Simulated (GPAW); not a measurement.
# STM contrast on 1T-BiSeBr monolayer, part 2 of 2

What would a tunnelling microscope show on 1T-BiSeBr monolayer?

GPAW 26.7.0; GPAW, PAW setups; layer in a repeated cell with vacuum, relaxation of atoms and in-plane cell (the session's first sound run).

So far. Step 2 (Relaxation): The relaxation lowered the energy of the cell by 0.289 eV (energies extrapolated to zero smearing; the optimiser's log prints free energies). The largest force left on a free atom is 0.020 eV/Å.

### Step 3. Plane waves, PBE

The work function is the vacuum plateau of the electrostatic potential less the Fermi level; a dipole layer lets the two faces have plateaus of their own.

This step: GPAW, PAW setups; slab in vacuum (GPAW 26.7.0).

The cell differs from the one that the last finished run ended in (c 21.005 → 21.466 Å).

run.py

```python
import json
import numpy as np
from ase import Atoms
from ase.dft.stm import STM
from gpaw import GPAW, PW

slab = Atoms(
    ['Br', 'Bi', 'Se'],
    positions=[
        [2.09169, 1.20764, 9.00000],
        [0.00000, -0.00000, 10.91660],
        [0.00000, 2.41528, 12.46638]],
    cell=[[4.18339, -0.0, 0.0], [-2.09169, 3.62292, 0.0], [0.0, 0.0, 21.4664]],
    pbc=[True, True, False])

slab.calc = GPAW(mode=PW(400), xc='PBE', kpts={'size': (9, 9, 1), 'gamma': True},
                 occupations={'name': 'fermi-dirac', 'width': 0.05}, nbands='160%',
                 convergence={'density': 1e-05}, maxiter=200,
                 poissonsolver={'dipolelayer': 'xy'},
                 symmetry={'tolerance': 1e-3}, txt='slab.txt')
result = {}
energy = slab.get_potential_energy()
fermi = slab.calc.get_fermi_level()
v = slab.calc.get_electrostatic_potential().mean((0, 1)) - fermi
n = slab.calc.get_pseudo_density().mean((0, 1))
L = slab.cell[2, 2]
z = np.arange(len(v)) * L / len(v)
low, high = slab.positions[:, 2].min(), slab.positions[:, 2].max()
below, above = np.interp([low - 6.8, high + 6.8], z, v)
slopes = [np.interp(x, z, np.gradient(v, z)) for x in (low - 6.8, high + 6.8)]
eps = np.array([[slab.calc.get_eigenvalues(k, s) for k in range(len(slab.calc.get_ibz_k_points()))]
                for s in range(slab.calc.get_number_of_spins())]) - fermi
top, bottom = eps[eps < 0].max(), eps[eps > 0].min()
dipole = slab.get_dipole_moment()[2]
print(f'energy {energy:.4f} eV, Fermi level {fermi:.4f} eV, dipole {dipole:.5f} e A')
print(f'potential 6.8 A off the faces, from the Fermi level: lower {below:.4f} eV, upper {above:.4f} eV')
print(f'slope of the potential there: lower {slopes[0]:.5f}, upper {slopes[1]:.5f} eV/A')
print(f'nearest levels on the mesh: {top:.4f} and {bottom:.4f} eV')
print('magnetic moment', round(slab.get_magnetic_moment(), 3))
result.update(energy=energy, fermi=fermi, dipole=dipole, below=below, above=above, slopes=slopes, edges=[top, bottom],
              z=z.tolist(), v=v.tolist(), n=n.tolist(), positions=slab.positions.tolist(),
              forces=slab.get_forces(apply_constraint=False).tolist(), moments=slab.get_magnetic_moments().tolist())

# Images need the states of the whole zone, up to time reversal
slab.calc = slab.calc.fixed_density(symmetry={'point_group': False}, txt='states.txt', nbands='250%',
                                    convergence={'bands': 'CBM+1.8'})
stm = STM(slab)
result['stm'] = []
for bias in [-2.0, -1.0, 1.5]:
    height = high + 3.5
    current = stm.get_averaged_current(bias, height)
    x, y, h = stm.scan(bias, current)
    i, f = divmod(height / L * stm.ldos.shape[2], 1)
    I = abs((1 - f) * stm.ldos[:, :, int(i)] + f * stm.ldos[:, :, int(i) + 1])
    print(f'bias {bias} V: mean current at 3.5 A {current:.4e}, corrugation {np.ptp(h):.4f} A')
    result['stm'].append(dict(bias=bias, current=current, h=(h - high).tolist(), I=I.tolist()))
json.dump(result, open('result.json', 'w'))
```

On the command line:

```bash
OMP_NUM_THREADS=1 OPENBLAS_NUM_THREADS=1 python run.py
```

Run time: 86 s. Hardware: 1 thread of Arm Neoverse V2, shared host; peak memory 0.46 GiB.

Numbers from this step:

```yaml
dipole_along_the_normal: 0.03118 e·Å
levels_nearest_the_fermi_level_on_the_mesh: -0.8340, 0.7265 eV from the Fermi level
upper_work_function: 5.373 eV
lower_work_function: 5.744 eV
corrugation_minus_2: 0.5068 Å
corrugation_minus_1: 0.4725 Å
corrugation_1p5: 0.1090 Å
upper_ionisation_energy: 6.207 eV
```

Electrostatic potential energy of an electron (without an applied field's), less the Fermi level, planar mean against z:

z (Å), electrostatic potential energy of an electron (without an applied field's), less the Fermi level, planar mean (eV) and a bar from the least value:
```
      0.0        5.6 ##############################
      0.5        5.7 ##############################
      1.0        5.7 ##############################
      1.5        5.7 ##############################
      2.0        5.7 ##############################
      2.5        5.7 ##############################
      3.0        5.7 ##############################
      3.5        5.7 ##############################
      4.0        5.7 ##############################
      4.5        5.7 ##############################
      5.0        5.7 ##############################
      5.5        5.7 ##############################
      6.0        5.7 ##############################
      6.5        5.7 ##############################
      7.0        5.7 ##############################
      7.5        5.4 ##############################
      8.0        4.2 ############################
      8.5       -1.1 ####################
      9.0       -8.7 ########
      9.5       -2.8 #################
     10.0       -1.0 ####################
     10.5       -8.6 ########
     11.0      -14.2 
     11.5       -6.4 ############
     12.0       -5.7 #############
     12.5      -11.2 #####
     13.0       -1.4 ###################
     13.5        3.7 ###########################
     14.0        5.0 #############################
     14.5        5.3 #############################
     15.0        5.4 #############################
     15.5        5.4 #############################
     16.0        5.4 #############################
     16.5        5.4 #############################
     17.0        5.4 #############################
     17.5        5.4 #############################
     18.0        5.4 #############################
     18.5        5.4 #############################
     19.0        5.4 #############################
     19.5        5.4 #############################
     20.0        5.4 #############################
     20.5        5.4 #############################
     21.0        5.4 #############################
```

Pseudo valence density, planar mean against z:

```
z (Å)  pseudo valence density, planar mean (e/Å³)
 0.00                                      1.2e-6
 0.64                                     -1.1e-6
 1.07                                     -1.1e-6
 1.72                                      1.1e-6
 2.36                                     -1.1e-6
 2.79                                     -1.1e-6
 3.43                                      1.2e-6
 4.08                                           0
 4.51                                           0
 5.15                                      1.1e-5
 5.80                                      7.6e-5
 6.23                                      3.0e-4
 6.87                                     0.00233
 7.51                                      0.0184
 7.94                                      0.0708
 8.59                                       0.261
 9.23                                       0.280
 9.66                                       0.253
10.30                                       0.289
10.95                                       0.972
11.59                                       0.336
12.02                                       0.319
12.67                                       0.204
13.31                                       0.125
13.74                                      0.0392
14.38                                     0.00579
15.03                                      8.6e-4
15.46                                      2.4e-4
16.10                                      3.6e-5
16.74                                      6.8e-6
17.17                                      2.8e-6
17.82                                           0
18.46                                      1.2e-6
18.89                                      1.2e-6
19.53                                     -1.1e-6
20.18                                      1.2e-6
20.61                                      1.2e-6
21.25                                     -1.1e-6
```

Tip height over the top atom over a1 and a2. Sample bias -2 V, constant current at the mean current 3.5 Å over the top atom.

Ten even steps from '0' (3.23 Å) to '9' (3.74 Å):
```
00123556677665532100
01235677777776532100
12356778888776532111
23567889998876532111
35678899998876532112
45778999998775432123
56789999998765322223
56789999987654321234
67789999877643211234
67788888776432111234
66778877664321001234
56777776543210001234
55666655432100001234
45555543321000001233
33333332211000011223
22222222111111111222
11111112222222222111
00011122333333322111
00011233444444332110
00012345566655432100
```
Columns: a1 from 0 to 0.95; rows upwards: a2 from 0 to 0.95.

Local density of states summed over the bias window over a1 and a2. Sample bias -2 V, constant height 3.5 Å over the top atom.

Ten even steps from '_' (0.99 × 1e-5 arbitrary) to '@' (3.99 × 1e-5 arbitrary):
```
______..::::--====++++====--::::..______
____..::--====++******++====--::..______
__..::--==++**########**++==--::..______
..::--==++**##%%%%%%##**++==--::..______
..::==++**%%%%@@@@%%%%**++==::....____..
::--==**##%%@@@@@@%%##**==--::..______..
--==++##%%@@@@@@@@%%##++==--....____....
--==**##%%@@@@@@%%##**==--::..______..::
--++**##%%%%%%%%##**++--::....____....::
--++**####%%####**++--::....______....::
--==++********++==--::....________....::
--====++++++====--::....__________....::
----========----::....____________....::
::::------::::......______________......
..::::::::......____________________....
............__________________________..
__________________............__________
______________..................________
__________......::::::::::::......______
________....::--------------::....______
```
Columns: a1 from 0 to 0.95; rows upwards: a2 from 0 to 0.95.

Tip height over the top atom over a1 and a2. Sample bias -1 V, constant current at the mean current 3.5 Å over the top atom.

Ten even steps from '0' (3.25 Å) to '9' (3.73 Å):
```
00123456677665432100
01235667777766532100
12356778888776532111
23567789998776532111
34677899998776432112
45678999998765432123
56789999998765322223
56789999987654321234
67789999877643211234
67788888776432111234
66777777664321111234
56677766543210001234
55666655432100001234
44555443321100011233
33333332211100111223
22222222111111111222
11111112222222222111
00011122333333322111
00011233444444332110
00012345566655432100
```
Columns: a1 from 0 to 0.95; rows upwards: a2 from 0 to 0.95.

Local density of states summed over the bias window over a1 and a2. Sample bias -1 V, constant height 3.5 Å over the top atom.

Ten even steps from '0' (0.33 × 1e-5 arbitrary) to '9' (1.06 × 1e-5 arbitrary):
```
00012234455443221000
00123455666554321000
01234567777654321000
12345678887654321000
12456889988654211001
23567899987653211011
34578999987543210012
34678999876432110112
35678888765321100112
35677877653211000112
34566665432110000112
34555554321100000112
33444433211000000112
22333222110000000112
12222111100000000111
11111110000000000011
00000000111111110000
00000011111111111000
00000112222222211000
00001123333333211000
```
Columns: a1 from 0 to 0.95; rows upwards: a2 from 0 to 0.95.

Tip height over the top atom over a1 and a2. Sample bias 1.5 V, constant current at the mean current 3.5 Å over the top atom.

Ten even steps from '0' (3.46 Å) to '9' (3.56 Å):
```
00012345666654321000
00134567777765431000
01356678888766531000
12467889998876421000
23568899998865321111
34678999998764321112
45789999998754321123
56789999987653211123
56789999876542100124
56788888765432101234
56778877654321001234
55667665543221012234
44566544322110011223
33454333211000001123
22332222100011000122
11111111101121101111
00000111112222111110
00000112223332221100
00000123344443321000
00001234555554321000
```
Columns: a1 from 0 to 0.95; rows upwards: a2 from 0 to 0.95.

Local density of states summed over the bias window over a1 and a2. Sample bias 1.5 V, constant height 3.5 Å over the top atom.

Values in units of 1e-6 arbitrary, 12 rows by 16 columns, each cell a mean:
```
6.2 6.3 6.4 6.6 6.8 6.9 7.1 7.2 7.2 7.0 6.9 6.7 6.5 6.3 6.2 6.2
6.3 6.5 6.7 7.0 7.1 7.3 7.4 7.5 7.4 7.2 7.0 6.9 6.6 6.3 6.2 6.2
6.5 6.7 7.0 7.2 7.4 7.6 7.6 7.6 7.4 7.2 7.0 6.8 6.5 6.4 6.3 6.3
6.7 6.9 7.2 7.5 7.6 7.7 7.7 7.6 7.4 7.1 6.9 6.6 6.5 6.4 6.4 6.5
6.9 7.1 7.4 7.6 7.6 7.6 7.6 7.5 7.2 7.0 6.8 6.5 6.4 6.4 6.5 6.6
7.0 7.2 7.4 7.5 7.5 7.5 7.4 7.2 7.0 6.7 6.6 6.4 6.3 6.4 6.5 6.7
6.9 7.0 7.2 7.2 7.2 7.1 7.0 6.9 6.6 6.5 6.4 6.3 6.3 6.5 6.5 6.7
6.8 6.8 7.0 7.0 6.9 6.8 6.7 6.6 6.5 6.4 6.3 6.2 6.3 6.4 6.5 6.7
6.6 6.6 6.7 6.7 6.6 6.5 6.5 6.4 6.3 6.3 6.3 6.3 6.3 6.4 6.4 6.5
6.3 6.3 6.3 6.3 6.4 6.4 6.4 6.4 6.4 6.5 6.4 6.4 6.4 6.4 6.4 6.4
6.2 6.2 6.2 6.3 6.4 6.5 6.5 6.6 6.6 6.6 6.6 6.5 6.4 6.4 6.3 6.3
6.2 6.2 6.2 6.3 6.5 6.6 6.8 6.8 6.8 6.8 6.8 6.6 6.5 6.3 6.2 6.2
```
Columns: a1 from 0 to 0.95; rows upwards: a2 from 0 to 0.95.

The layer is gapped, so the Fermi level lies somewhere inside the gap, set by smearing and numerics, and these work functions are no property of the material; the band edges below the vacuum level are. The potential is flat to 1.2e-5 eV/Å where it is read, so the vacuum is wide enough.

### Step 4. A changed run

One more run, with changed settings.

Edit run.py of step 3 so:

```diff
@@ -3,3 +3,2 @@
 from ase import Atoms
-from ase.dft.stm import STM
 from gpaw import GPAW, PW
@@ -17,3 +16,3 @@
                  occupations={'name': 'fermi-dirac', 'width': 0.05}, nbands='160%',
-                 convergence={'density': 1e-05}, maxiter=200,
+                 convergence={'density': 1e-05}, maxiter=6,
                  poissonsolver={'dipolelayer': 'xy'},
@@ -42,16 +41,2 @@
               forces=slab.get_forces(apply_constraint=False).tolist(), moments=slab.get_magnetic_moments().tolist())
-
-# Images need the states of the whole zone, up to time reversal
-slab.calc = slab.calc.fixed_density(symmetry={'point_group': False}, txt='states.txt', nbands='250%',
-                                    convergence={'bands': 'CBM+1.8'})
-stm = STM(slab)
-result['stm'] = []
-for bias in [-2.0, -1.0, 1.5]:
-    height = high + 3.5
-    current = stm.get_averaged_current(bias, height)
-    x, y, h = stm.scan(bias, current)
-    i, f = divmod(height / L * stm.ldos.shape[2], 1)
-    I = abs((1 - f) * stm.ldos[:, :, int(i)] + f * stm.ldos[:, :, int(i) + 1])
-    print(f'bias {bias} V: mean current at 3.5 A {current:.4e}, corrugation {np.ptp(h):.4f} A')
-    result['stm'].append(dict(bias=bias, current=current, h=(h - high).tolist(), I=I.tolist()))
 json.dump(result, open('result.json', 'w'))
```

The job ended after 14 s (1 thread; peak memory 0.23 GiB).

The fault put into the input: too few SCF iterations (maxiter = 6).

### Step 5. Results

```
work function, upper and lower face (Fermi level placed in the gap by the smearing) : 5.373 and 5.744 eV
ionisation energy from the upper face (highest filled level on the mesh)            : 6.21 eV
electron affinity from the upper face (lowest empty Kohn-Sham level on the mesh)    : 4.65 eV
dipole along the normal                                                             : 0.0312 e Å
corrugation at -2 V                                                                 : 0.507 Å
corrugation at -1 V                                                                 : 0.472 Å
corrugation at 1.5 V                                                                : 0.109 Å
```

What this shows: The corrugation at constant current is largest at -2 V, where the tip height varies by 0.51 Å over the cell. Negative sample bias images filled states, positive bias empty ones. The two faces differ by 0.37 eV, the step that the slab's dipole makes (e p/(ε0 A) gives 0.37 eV), so the dipole layer is needed. The levels nearest the Fermi level on the mesh lie 1.56 eV apart, so the slab is gapped there: the smearing puts the Fermi level inside the gap, and from either face the ionisation energy is the work function plus 0.83 eV. Both are Kohn-Sham levels on the mesh, and semilocal gaps are too small, so the affinity tends to come out too large and the ionisation energy too small. The images are of Tersoff-Hamann type: an s-wave tip, no tip-sample forces, heights closer than in a microscope. With elements this heavy, spin-orbit coupling can move band edges by tenths of an eV. The relaxation of atoms and cell ran in a fully periodic cell without the dipole layer, so the atoms of this polar layer felt a small spurious field. Biases count from a Fermi level whose place in the gap is arbitrary, so only their reach past the band edges has a meaning. The layer's cell and atoms come from the relaxation; spin-orbit coupling and temperature are left out.

[Logs are printed without paths, hosts, clocks, repeated set-up lines and the standing remarks that a program may print on its own settings, such as how far it seeks lower states.]

[Hosts, paths, dates, database ids (printed as entryN), source tags and the programs' standing remarks are cut or masked in the printed files.]
